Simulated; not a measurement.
**U and J of Ti in TiTe2 in the CdI2 structure from cRPA**

Aim: the screened on-site interactions of Ti in TiTe2 in the CdI2 structure, for one or more choices of the target bands.

Main program and level: unnamed code; PBE, without spin polarisation; plane waves, no spin–orbit coupling.

### 1. Set-up

The structure is trigonal, space group P-3m1 (No. 164). Conventional cell: a = 3.768 Å, b = 3.768 Å, c = 6.369 Å, α = 90.00°, β = 90.00°, γ = 120.00°. Ti has 6 Te at 2.76 Å nearest. Nearest to Te lie 3 Ti at 2.76 Å. CdI2 prototype, lattice guessed from radii. Farther neighbours and most contacts between anions are not listed.

Coordinates:

```cif
data_structure
_symmetry_space_group_name_H-M 'P 1'
_symmetry_Int_Tables_number 1
_cell_length_a 3.7676
_cell_length_b 3.7676
_cell_length_c 6.3687
_cell_angle_alpha 90.000
_cell_angle_beta 90.000
_cell_angle_gamma 120.000
_cell_volume 78.29
loop_
_atom_site_label
_atom_site_type_symbol
_atom_site_fract_x
_atom_site_fract_y
_atom_site_fract_z
_atom_site_occupancy
Ti1 Ti 0.00000 0.00000 0.00000 1
Te2 Te 0.33333 0.66667 0.26776 1
Te3 Te 0.66667 0.33333 0.73224 1
```

This cell was built for the study (CdI2 prototype, lattice guessed from radii), not taken from an experiment; the compound need not form in this structure.

The cell was relaxed beforehand under PBE with U = 1.95 eV on Ti d, ortho-atomic projectors, D3(BJ) dispersion, from parallel moments.

### 2. Ground state and band groups

Constrained RPA removes the screening that the model will treat itself, so the target bands must be set apart from the rest. This run gives the bands on the mesh of the screening.

The input, input.yaml:

```yaml
crystal:
  lattice:
    - [3.767577167, 0.0, 0.0]
    - [-1.883788584, 3.262817537, 0.0]
    - [0.0, 0.0, 6.368707783]
  atoms:
    - { symbol: Ti, position: [0.0, 0.0, 0.0] }
    - { symbol: Te, position: [0.333333333, 0.666666667, 0.267763972] }
    - { symbol: Te, position: [0.666666667, 0.333333333, 0.732236028] }
kpoints:
  mp_grid: { grid: [5, 5, 3] }
hamiltonian:
  xc: pbe
scf:
  occupations: { method: fermi_dirac, width: 0.1 }
  n_extra_bands: 16
output:
  eigenvalues: true
  hubbard:
    sites: [{ species: Ti, l: d }, { species: Te, l: p }]
    band_weights: true
  write_density: true
  write_potential: true
  elf: true
  volumetric_format: npy
magnetization:
  spin_polarized: false
```

The run is started by

```bash
dft run input.yaml --threads 4 --pin off --max-ram 8192MiB --backend cpu --events-out ev --progress --plain --runs-dir out
```

Numbers of over 12 decimals in the logs are rounded to 6 here.

Log:

```text
scf.n_extra_bands = 16 over 22 filled bands (N_el = 44.0): the run solves 38 bands
Engine: dft, aarch64-unknown-linux-gnu
Pseudopotentials: kind: paw
Pseudopotential: Ti, paw, valence charge 12, recommended cutoff 420 eV (normal), Ti.paw
Pseudopotential: Te, paw, valence charge 16, recommended cutoff 420 eV (normal), Te.paw
Functional definition: PBE
  parameter kappa = 0.804
  parameter beta = 0.066725
  exchange = pbe_x(kappa = kappa, mu = beta*pi^2/3)
  correlation = pbe_c(beta = beta)
Crystal: 3 atoms, lattice volume = 78.290 Å³
Basis set: ecut = 420 eV, 1533 PW (Γ)
Bands: 38, of which v1, the nominal top of the filled ones, is band 22 counted from 1 (21 counted from 0)
Symmetry: 12 space group operations
Space group: P-3m1 (ITA 164), of the structure as read, at distance tolerance 4.3e-5 Å
k-points: 12 of 75
Non-local potential: Ti, projectors of the file, l = 0: 3, l = 1: 2, l = 2: 3, l = 3: 1
Non-local potential: Te, projectors of the file, l = 0: 2, l = 1: 2, l = 2: 2, l = 3: 2
PAW form: soft (Blöchl's): semilocal exchange-correlation on the pseudo side does not see the compensation charge
PAW one-centre angular grid: Ti, 590 points (default); XC on 64 Gauss nodes
PAW one-centre angular grid: Te, 590 points (default); XC on 64 Gauss nodes
Initial density: superposition of atomic densities (neutral atoms: chi_scale 0, normalization atom), corrected by the library's trained network
Initial wavefunctions: pseudopotential atomic-orbital guess
Functional: x = pbe(κ = 0.804, μ = 0.219515), c = pbe(β = 0.066725)
SCF iter   1: F=—  HF=-16461.655001 eV  |F-HF|=—  |Δ(HF+E_count)|=         —  Δρ=3.06e-3  dr2=1.03e-2  ethr=1.77e-3  ⟨swp⟩=6.1  Hψ=2142  notcnv=0  defer=46
preconditioner: auto → Kerker (q_TF=auto, 2.478 Å⁻¹)  [metal: Δε(μ)=0.188 eV  Ē_g=11.799 eV  σ=0.100 eV  W_gap=0.44  n_scr=22 (ndim 8)  ℏωp=16.8 eV  f_vac=0.009  D(μ)=1.42/eV (n_scr^D=2)]
SCF iter   2: F=—  HF=-16461.653928 eV  |F-HF|=—  |Δ(HF+E_count)|=   1.07e-3  Δρ=1.72e-3  dr2=3.17e-3  ethr=2.34e-5  ⟨swp⟩=1.8  Hψ=730  notcnv=0  defer=49
SCF iter   3: F=—  HF=-16461.653820 eV  |F-HF|=—  |Δ(HF+E_count)|=   1.08e-4  Δρ=4.94e-4  dr2=2.88e-4  ethr=7.20e-6  ⟨swp⟩=2.1  Hψ=652  notcnv=0  defer=49
SCF iter   4: F=—  HF=-16461.653740 eV  |F-HF|=—  |Δ(HF+E_count)|=   7.99e-5  Δρ=2.00e-4  dr2=3.71e-5  ethr=6.53e-7  ⟨swp⟩=2.0  Hψ=648  notcnv=0  defer=49
SCF iter   5: F=—  HF=-16461.653739 eV  |F-HF|=—  |Δ(HF+E_count)|=   7.07e-7  Δρ=6.40e-5  dr2=6.29e-6  ethr=8.42e-8  ⟨swp⟩=2.0  Hψ=645  notcnv=0  defer=49
SCF iter   6: F=—  HF=-16461.653738 eV  |F-HF|=—  |Δ(HF+E_count)|=   1.34e-6  Δρ=2.19e-5  dr2=7.05e-7  ethr=1.43e-8  ⟨swp⟩=2.4  Hψ=659  notcnv=0  defer=49
SCF iter   7: F=-16461.653738 eV  HF=-16461.653738 eV  |F-HF|=2.56e-8  |Δ(HF+E_count)|=   1.36e-7  Δρ=5.11e-6  dr2=4.37e-8  ethr=2.27e-10  ⟨swp⟩=8.7  Hψ=2187  notcnv=0
SCF 1 converged in 7 iterations: F = -16461.653738 eV  dr2 = 4.37e-8
[...]
SCF converged after 7 iterations
Free energy (F): -16461.653738 eV
Harris-Foulkes:  -16461.653738 eV  (|F-HF|=2.56e-8)
Internal energy: -16461.604814 eV  (E = F + TS)
E sigma→0 (E₀):  -16461.629276 eV
Entropy (-TS):   -0.048924 eV (-16.308 meV/atom)
Fermi energy:    10.633067 eV
--- Per-component energies (eV) ---
  E_band       = -651.944599
  E_kinetic    = 633.839414
  E_local      = -3318.602055  (includes V_loc(G=0)·N_el)
  E_nonlocal   = -611.856767
  E_hartree    = 1953.679343
  E_xc         = -346.805642
  E_vxc        = -331.318091  (∫ρ·V_xc dr)
  E_paw        = -10372.706753  (= ΣΔE_a)
  E_vpaw       = -931.365643  (= ΣTr[D̂ρ^β])
  E_aug_tail   = -0.000197  (compensation charges beyond the density's cutoff)
  E_ewald      = -4399.152157
  E_smearing   = -0.048924  (= −TS)
  E_closure    = -0.000000  (closes the sum)
  Σ components = -16461.653738   (vs F -16461.653738, Δ=0.00e0)
--- Band table (eV; the first three rows and the last of 12) ---
  k-point 0: bands = [... 18 lower, 8.9724, 11.0218, 11.0834, 11.0834, 11.4505, 11.7582, 11.7582, 13.6843, ... 12 higher]
  k-point 1: bands = [... 18 lower, 9.0408, 9.0641, 11.0724, 11.0724, 11.4521, 11.4521, 11.7242, 14.0861, ... 12 higher]
  k-point 2: bands = [... 18 lower, 8.9488, 9.0096, 10.2287, 10.5451, 10.9338, 11.7992, 11.9487, 13.5891, ... 12 higher]
  k-point 11: bands = [... 18 lower, 7.6194, 8.0846, 8.7550, 9.0909, 11.3105, 11.8664, 12.0089, 13.0277, ... 12 higher]
--- Occupation matrices: 3 shells (Löwdin-built; ε = 2.00e-2, provisional) ---
  Ti0 d_3D: site group D3d (-3m)
  Ti0 d_3D -      Tr n = 1.4689  λ = 0.211 0.232 0.232 0.397 0.397  [z2 1.00 (T2g 1.00) A1g(1.00) | 2× x2-y2 0.38 (T2g 0.99) Eg(1.00) | 2× xz 0.38 (Eg 0.99) Eg(1.00)]
  Te1 p_5P: site group C3v (3m)
  Te1 p_5P -      Tr n = 2.1586  λ = 0.711 0.711 0.736  [2× x 0.50 E(1.00) | z 1.00 A1(1.00)]
  Te2 p_5P: site group C3v (3m)
  Te2 p_5P -      Tr n = 2.1586  λ = 0.711 0.711 0.736  [2× x 0.50 E(1.00) | z 1.00 A1(1.00)]
  Tr n, λ and their labels are of the run-group-symmetrised matrices; stabiliser: 24 of 24 elements of G0×{1,Θ} (closed), max defect 7.1e-16 at τ = 4.2e-3
```

The job ended after 0.7 s (4 threads of Arm Neoverse V2, shared host; peak memory 0.37 GiB).

The column dr2 measures how far the density is from self-consistency, as an energy; F and HF (Harris–Foulkes) agree once it is small.

Groups of bands that stay apart from their neighbours at every point of the mesh, lie near the Fermi energy and have the count of the wanted orbitals are tried as targets.

Valence density in the ac plane at fractional y = 0.000, with atoms of Ti within 0.2 Å of it. It is the smooth field of the valence electrons, not physical close to the nuclei.

Values in units of 1e0 e/Å³, 23 rows by 14 columns, each cell a mean:
```
8.8 7.0 3.3 0.7 0.2 0.2 0.1 0.1 0.1 0.2 0.3 1.2 4.2 7.6
4.9 3.7 1.6 0.4 0.2 0.2 0.2 0.2 0.2 0.2 0.2 0.6 2.1 4.1
1.2 0.9 0.5 0.3 0.2 0.2 0.2 0.2 0.2 0.2 0.2 0.3 0.6 1.0
0.2 0.2 0.2 0.2 0.2 0.3 0.3 0.3 0.3 0.3 0.2 0.2 0.2 0.2
0.1 0.1 0.2 0.2 0.3 0.3 0.4 0.4 0.4 0.3 0.3 0.2 0.2 0.1
0.1 0.1 0.1 0.2 0.3 0.3 0.4 0.4 0.4 0.3 0.2 0.2 0.1 0.1
0.1 0.1 0.1 0.2 0.2 0.3 0.4 0.4 0.4 0.3 0.2 0.1 0.1 0.1
0.1 0.1 0.1 0.1 0.2 0.3 0.3 0.3 0.3 0.2 0.2 0.1 0.1 0.1
0.0 0.0 0.1 0.1 0.1 0.2 0.2 0.2 0.2 0.2 0.1 0.1 0.1 0.0
0.0 0.0 0.0 0.1 0.1 0.1 0.1 0.2 0.1 0.1 0.1 0.1 0.0 0.0
0.0 0.0 0.0 0.0 0.1 0.1 0.1 0.1 0.1 0.1 0.1 0.0 0.0 0.0
0.0 0.0 0.0 0.0 0.1 0.1 0.1 0.1 0.1 0.1 0.1 0.0 0.0 0.0
0.0 0.0 0.0 0.1 0.1 0.1 0.1 0.1 0.1 0.1 0.1 0.0 0.0 0.0
0.0 0.0 0.1 0.1 0.1 0.2 0.2 0.2 0.2 0.1 0.1 0.1 0.0 0.0
0.0 0.1 0.1 0.1 0.2 0.2 0.3 0.3 0.3 0.2 0.2 0.1 0.1 0.1
0.1 0.1 0.1 0.2 0.2 0.3 0.4 0.4 0.4 0.3 0.2 0.1 0.1 0.1
0.1 0.1 0.1 0.2 0.3 0.3 0.4 0.4 0.4 0.3 0.2 0.2 0.1 0.1
0.1 0.1 0.2 0.2 0.3 0.3 0.4 0.4 0.4 0.3 0.3 0.2 0.1 0.1
0.2 0.2 0.2 0.2 0.3 0.3 0.3 0.3 0.3 0.3 0.2 0.2 0.2 0.2
0.7 0.5 0.3 0.2 0.2 0.2 0.3 0.3 0.3 0.2 0.2 0.3 0.4 0.6
3.6 2.6 1.2 0.4 0.2 0.2 0.2 0.2 0.2 0.2 0.2 0.5 1.5 2.9
8.1 6.3 2.9 0.6 0.2 0.2 0.1 0.1 0.1 0.2 0.3 1.1 3.7 7.0
9.9 8.2 4.1 0.8 0.2 0.1 0.1 0.1 0.1 0.2 0.3 1.5 5.1 8.9
```
Columns run along a (3.8 Å), rows up along c (6.4 Å). Atoms in or near the plane, at fractional coordinates: Ti at (0.00, 0.00).

ELF in the ac plane at fractional y = 0.000, with atoms of Ti within 0.2 Å of it. It is the smooth field of the valence electrons, not physical close to the nuclei.

Ten even steps from '0' (0.01) to '9' (0.65), each cell a mean:
```
37941245421696
89722577642489
54325899974234
01258999998411
11479998999631
12589988899742
12479988899642
11368999998521
00146899986310
00024566653100
00001223221000
00001222211000
00012455542100
00136889875310
01258999997421
12479988998632
22589988899742
12489988899742
01269999998521
32236999986223
88623688752368
48931355421597
05941244311683
```
Columns run along a (3.8 Å), rows up along c (6.4 Å). Atoms in or near the plane, at fractional coordinates: Ti at (0.00, 0.00).

### 3. Target: d shell with ligand p, bands v6 to c5 (loose bound)

With the ligand bands in the model the orbitals are more compact and transitions between ligand and shell no longer screen. The screening is solved for all empty bands at once, to a loose bound.

input.yaml, the sections that differ from step 2:

```yaml
output:
  eigenvalues: true
  crpa:
    kmesh: [5, 5, 3]
    target_bands: [v6, c5]
    projections: [{ species: Ti, l: d }, { species: Te, l: p }]
    accuracy: low
# crystal, kpoints, hamiltonian, scf, magnetization: as in step 2
```

Log:

```text
[...]
Crystal: 3 atoms, lattice volume = 78.290 Å³
Basis set: ecut = 420 eV, 1533 PW (Γ)
Bands: 38, of which v1, the nominal top of the filled ones, is band 22 counted from 1 (21 counted from 0)
Symmetry: 12 space group operations
[...]
k-points: 12 of 75
[...]
SCF iter   1: F=—  HF=-16461.655007 eV  |F-HF|=—  |Δ(HF+E_count)|=         —  Δρ=3.06e-3  dr2=1.03e-2  ethr=1.77e-3  ⟨swp⟩=6.1  Hψ=2142  notcnv=0  defer=46
[...]
SCF iter   7: F=-16461.653738 eV  HF=-16461.653738 eV  |F-HF|=2.56e-8  |Δ(HF+E_count)|=   1.36e-7  Δρ=5.12e-6  dr2=4.38e-8  ethr=2.27e-10  ⟨swp⟩=8.8  Hψ=2179  notcnv=0
SCF 1 converged in 7 iterations: F = -16461.653738 eV  dr2 = 4.38e-8
[...]
NSCF: frozen V_eff on 12 k-points
[...]
cRPA screening: q 1/75
cRPA screening: q 2/75
cRPA screening: q 4/75
cRPA screening: q 6/75 (q-point 5)
cRPA screening: q 8/75 (q-point 6)
cRPA screening: q 10/75 (q-point 7)
cRPA screening: q 12/75 (q-point 8)
cRPA screening: q 14/75 (q-point 9)
cRPA screening: q 16/75
cRPA screening: q 18/75 (q-point 17)
cRPA screening: q 20/75 (q-point 18)
cRPA screening: q 22/75 (q-point 19)
[...]
cRPA screening: q 68/75 (q-point 42)
cRPA screening: q 70/75 (q-point 43)
cRPA screening: q 72/75 (q-point 44)
cRPA screening: q 74/75 (q-point 45)
SCF converged after 7 iterations
Free energy (F): -16461.653738 eV
[...]
Internal energy: -16461.604814 eV  (E = F + TS)
E sigma→0 (E₀):  -16461.629276 eV
Entropy (-TS):   -0.048924 eV (-16.308 meV/atom)
Fermi energy:    10.633067 eV
[...]
--- Band table (eV; the first three rows and the last of 12) ---
  k-point 0: bands = [... 18 lower, 8.9724, 11.0218, 11.0834, 11.0834, 11.4505, 11.7582, 11.7582, 13.6843, ... 12 higher]
  k-point 1: bands = [... 18 lower, 9.0408, 9.0641, 11.0724, 11.0724, 11.4521, 11.4521, 11.7242, 14.0861, ... 12 higher]
  k-point 2: bands = [... 18 lower, 8.9488, 9.0096, 10.2287, 10.5451, 10.9338, 11.7992, 11.9487, 13.5891, ... 12 higher]
  k-point 11: bands = [... 18 lower, 7.6194, 8.0846, 8.7550, 9.0909, 11.3105, 11.8664, 12.0089, 13.0277, ... 12 higher]
--- cRPA (band scheme, projected local orbitals): target bands 17..27 (1-based), 11 Wannier function(s), 5×5×3 mesh, 54 bands' worth read of 59 solved, ecut_chi 136.0 eV, v(q+G=0) probe_charge, pair densities all_electron ---
  χ-basis size per q: N_G = 272..301
  window electrons = 12.0000, filled by tetrahedron_uncorrected; constrained ε̄⁻¹(q = 0, 0) head = 0.328168; min gauge Gram eig = 0.6093
  Kanamori averages over each shell's own Wannier functions (sites counted from 0, functions from 1):
  Each shell's averages of U are screened by what lies outside the whole window alone: parameters of one model of all the shells.
    Site 0, 3D, 5 of 5 d orbitals (Wannier functions 1, 2, 3, 4, 5; wannier90's mr 1, 2, 3, 4, 5):
      screened: U = 7.1953 eV, U' = 6.3261 eV, J = 0.4412 eV
      screened, to within: U = 1.8e-1 eV, U' = 1.8e-1 eV, J = 8.4e-3 eV
      bare: V = 16.0682 eV, V' = 14.9863 eV, J = 0.5477 eV
    Site 1, 5P, 3 of 3 p orbitals (Wannier functions 6, 7, 8; wannier90's mr 1, 2, 3):
      screened: U = 4.0812 eV, U' = 3.4052 eV, J = 0.3513 eV
      screened, to within: U = 6.3e-2 eV, U' = 6.3e-2 eV, J = 9.5e-3 eV
      bare: V = 9.6555 eV, V' = 8.5667 eV, J = 0.5649 eV
    Site 2, 5P, 3 of 3 p orbitals (Wannier functions 9, 10, 11; wannier90's mr 1, 2, 3):
      screened: U = 4.0812 eV, U' = 3.4052 eV, J = 0.3513 eV
      screened, to within: U = 6.3e-2 eV, U' = 6.3e-2 eV, J = 9.5e-3 eV
      bare: V = 9.6555 eV, V' = 8.5667 eV, J = 0.5649 eV
  Hermiticity witness max|P − P†| over intra, direct and exchange elements: 1.33e-14 eV (screened), 3.47e-17 eV (bare)
  Reality witness max|Im| over intra, direct and exchange elements: 2.18e-16 eV (screened), 2.26e-16 eV (bare)
```

The job ended after 7 min (4 threads; peak memory 0.76 GiB).

On average 43 % of these bands' weight lies on the d shell and 50 % on ligand p.

crpa.toml:

```text
format = "dft-crpa/5"
scheme = "band"
gauge = "projected_orbitals"
pair_densities = "all_electron"
channels = "unpolarised"
target_bands = [17, 27] # 1-based inclusive; [v6, c5]
n_wann = 11
kmesh = [5, 5, 3]
coulomb_singularity = "probe_charge" # how the value at q + G = 0 is made
n_bands = 54 # of the sum over states
n_bands_solved = 59 # n_bands and the guard bands above it
multiplets_cut = [] # where n_bands ends inside a multiplet, whose members the sum reads at an even weight
ecut_chi_ev = 136.0 # of the sum over states
n_g_chi_min = 272 # of the sum over states
n_g_chi_max = 301 # of the sum over states
occupation_method = "tetrahedron_uncorrected" # the fill of the pass's bands
window_electrons = 12.000000000000002
eps_inv_head = 0.3281680701043795 # over all bands where the run has bounds, under no bound itself
head_ev = 0.7473845118274268 # what the value at q + G = 0 adds to the screened u_ev, u_prime_ev and u_bar_ev
gauge_min_gram_eig = 0.6092896831273925
accuracy = "low"
bounded_pairs = "on_site"
relative_bound_asked = 0.05 # of a bounded pair's interaction with itself less a negative term about q + G = 0
relative_bound = 0.038921784986547366 # the widest that a transfer ended at; inf where a lower bound tells none
atom_cut_share = 0.016937249410715484 # the most of relative_bound that the cut of the atoms' weakest response takes off q + G = 0
n_iterations_per_q = [1, 1, 1, 1, 1, 1, 1, 1, 1, 1, 1, 1, 1, 1, 1, 1, 1, 1, 1, 1, 1, 1, 1, 1, 1, 1, 1, 1, 1, 1, 1, 1, 1, 1, 1, 1, 1, 1, 1, 1, 1, 1, 1, 1, 1, 1, 1, 1, 1, 1, 1, 1, 1, 1, 1, 1, 1, 1, 1, 1, 1, 1, 1, 1, 1, 1, 1, 1, 1, 1, 1, 1, 1, 1, 1] # Sternheimer iterations of each transfer, or of the one that it is turned from
solved_q = [0, 1, 3, 4, 5, 6, 7, 8, 15, 16, 17, 18, 19, 20, 21, 22, 23, 24, 25, 26, 27, 28, 29, 30, 31, 32, 33, 34, 35, 36, 37, 38, 39, 40, 41, 42, 43, 44] # counted from 0 in that order: the transfers that were solved themselves
n_responses = 2519 # of points of the mesh and spins, over the transfers in solved_q
omitted_band_gap_ev = 21.376646041592068 # the levels above the bands read over the highest of their spin channel that holds electrons, at the least
largest_band_residual_ev = 2.208574843541014e-6
dielectric_floor = 0.9794069031841676 # under the dielectric matrices' eigenvalues off q + G = 0

[[shells]]
site = 0 # counted from 0, as a deck's `site` is
l = "d"
label = "3D" # of the pseudo-atomic shell
wannier_functions = [1, 2, 3, 4, 5] # counted from 1, as the tensor files' indices are
mr = [1, 2, 3, 4, 5] # each function's real harmonic by wannier90's number, 1 to 2l+1, in the order of wannier_functions

[shells.screened]
u_ev = 7.195331912456625
u_prime_ev = 6.326116563869695
j_ev = 0.4412498112528458

[shells.screened_half_width]
u_ev = 0.171798312531166
u_prime_ev = 0.17172401062001946
j_ev = 0.008324950617090137

[shells.bare]
v_ev = 16.06820035695923
v_prime_ev = 14.986279153306928
j_ev = 0.5477430974359669

[[shells]]
site = 1 # counted from 0, as a deck's `site` is
l = "p"
label = "5P" # of the pseudo-atomic shell
wannier_functions = [6, 7, 8] # counted from 1, as the tensor files' indices are
mr = [1, 2, 3] # each function's real harmonic by wannier90's number, 1 to 2l+1, in the order of wannier_functions

[shells.screened]
u_ev = 4.081174789475962
u_prime_ev = 3.4051723006638066
j_ev = 0.3512619848290117

[shells.screened_half_width]
u_ev = 0.06276939623621784
u_prime_ev = 0.06276928750439126
j_ev = 0.009469477659516234

[shells.bare]
v_ev = 9.655469035003234
v_prime_ev = 8.566677457933553
j_ev = 0.5648651014042837

[[shells]]
site = 2 # counted from 0, as a deck's `site` is
l = "p"
label = "5P" # of the pseudo-atomic shell
wannier_functions = [9, 10, 11] # counted from 1, as the tensor files' indices are
mr = [1, 2, 3] # each function's real harmonic by wannier90's number, 1 to 2l+1, in the order of wannier_functions

[shells.screened]
u_ev = 4.081174789475965
u_prime_ev = 3.405172300663811
j_ev = 0.3512619848289658

[shells.screened_half_width]
u_ev = 0.06276939623627532
u_prime_ev = 0.06276928750444881
j_ev = 0.009469477659447638

[shells.bare]
v_ev = 9.655469035003241
v_prime_ev = 8.566677457933553
j_ev = 0.5648651014042835
```

```tsv
shell	U (eV)	U′ (eV)	J (eV)	bare U (eV)	bare J (eV)
Ti1 d	7.20	6.33	0.44	16.07	0.55
Te2 p	4.08	3.41	0.35	9.66	0.56
Te3 p	4.08	3.41	0.35	9.66	0.56
```

(Continued in part 2 of 2.)

[Logs and program files are shortened in this print: banners, set-up blocks, solver, clock and traceback lines can be left out without a mark of their own.]

[Logs are printed without paths, hosts, clocks, repeated set-up lines and the standing remarks that a program may print on its own settings, such as how far it seeks lower states.]

[Hosts, paths, dates, database ids (printed as entryN), source tags and the programs' standing remarks are cut or masked in the printed files.]

[Where a cell is said to come from a database of computed structures, the database is the Materials Project.]
